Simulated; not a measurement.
## BaCS3 (built on the sites of a database entry of BaCO3), mode at q = (-0.5, -0.5, -0.5) of 54.9i cm⁻¹, pattern of space group no. 9: energy from the parent against largest atomic shift, fitted and tested on a withheld row

System: BaCS3 (built on the sites of a database entry of BaCO3), mode at q = (-0.5, -0.5, -0.5) of 54.9i cm⁻¹, pattern of space group no. 9, 2 Ba, 2 C and 6 S in the cell. Cell as run: a = 6.478, b = 6.478, c = 7.150 Å, angles 63.1, 90.0, 60.0°, 10 atoms. From the study “BaCS3 (built on the sites of a database entry of BaCO3): following an unstable mode”.

Method: DFT PBEsol, scalar-relativistic, plane waves, PAW. Settings shared by all rows: cutoff 420 eV, 6×6×6 k-mesh. Each path keeps the symmetry of its pattern, so a lower phase may lie along a pattern not tried. Spin-orbit coupling is left out, which can matter for the heavy elements here. The starting cell was built on a prototype and not taken from a measurement, so the phase need not exist.

Computed values, one withheld:

```
largest atomic shift (Å)  energy from the parent (meV/atom)
                       0                               0.00
                    0.04                              -0.18
                    0.08                              -0.71
                    0.14                                  ?
                    0.22                              -3.82
                    0.32                              -4.05
                    0.45                               6.04
```

Q: What energy from the parent should the row at largest atomic shift = 0.14 Å hold? Fit a suitable law to the other rows.

**Law.** Measured from the parent, where it is zero, the energy is expanded in even powers of the amplitude, as for a mode whose two signs are alike. In symbols, E = c2 u² + c4 u⁴ + c6 u⁶, with energy from the parent in meV/atom.

**Fit.** Least squares on 5 rows gives c2 = -115.41, c4 = 764.985 and c6 = -235.871.

```
largest atomic shift (Å)  computed     fit  computed − fit
                    0.04     -0.18  -0.183           0.003
                    0.08     -0.71  -0.707          -0.003
                    0.22     -3.82  -3.821           0.001
                    0.32     -4.05  -4.050           0.000
                    0.45      6.04   6.040           0.000
```

The quadratic term is negative, so the parent is unstable along this mode; the fit's minimum lies at u = 0.28 Å, 4.46 meV/atom down.

**Prediction.** At largest atomic shift = 0.14 Å the law predicts -1.970 meV/atom. The computed value is -1.98 meV/atom, 0.010 below the prediction (0.5 % of it). The row lies between fitted rows, so this is an interpolation. The miss is 5.9 times the rms residual of the fit, 0.002.

Measured cost of this study's runs, whether or not they are used above (PBEsol, BaCS3, k-mesh 6×6×6, cutoff 420 eV), all on 8 threads of Arm Neoverse N1, shared host:

| run | atoms | q-mesh | runs | wall time |
| --- | --- | --- | --- | --- |
| SCF | 5 | – | 2 | 2.4 to 3 s each |
| cell relaxation | 5 | – | 3 | 11 to 35 s each |
| DFPT phonons and Raman tensors | 5 | – | 1 | 3.5 min |
| DFPT phonons | 5 | 2×2×2 | 1 | 2.3 min |
| SCF | 10 | – | 17 | 6.2 to 18 s each |
| cell relaxation | 10 | – | 1 | 3.8 min |

[Logs are printed without paths, hosts, clocks, repeated set-up lines and the standing remarks that a program may print on its own settings, such as how far it seeks lower states.]

[Hosts, paths, dates, database ids (printed as entryN), source tags and the programs' standing remarks are cut or masked in the printed files.]
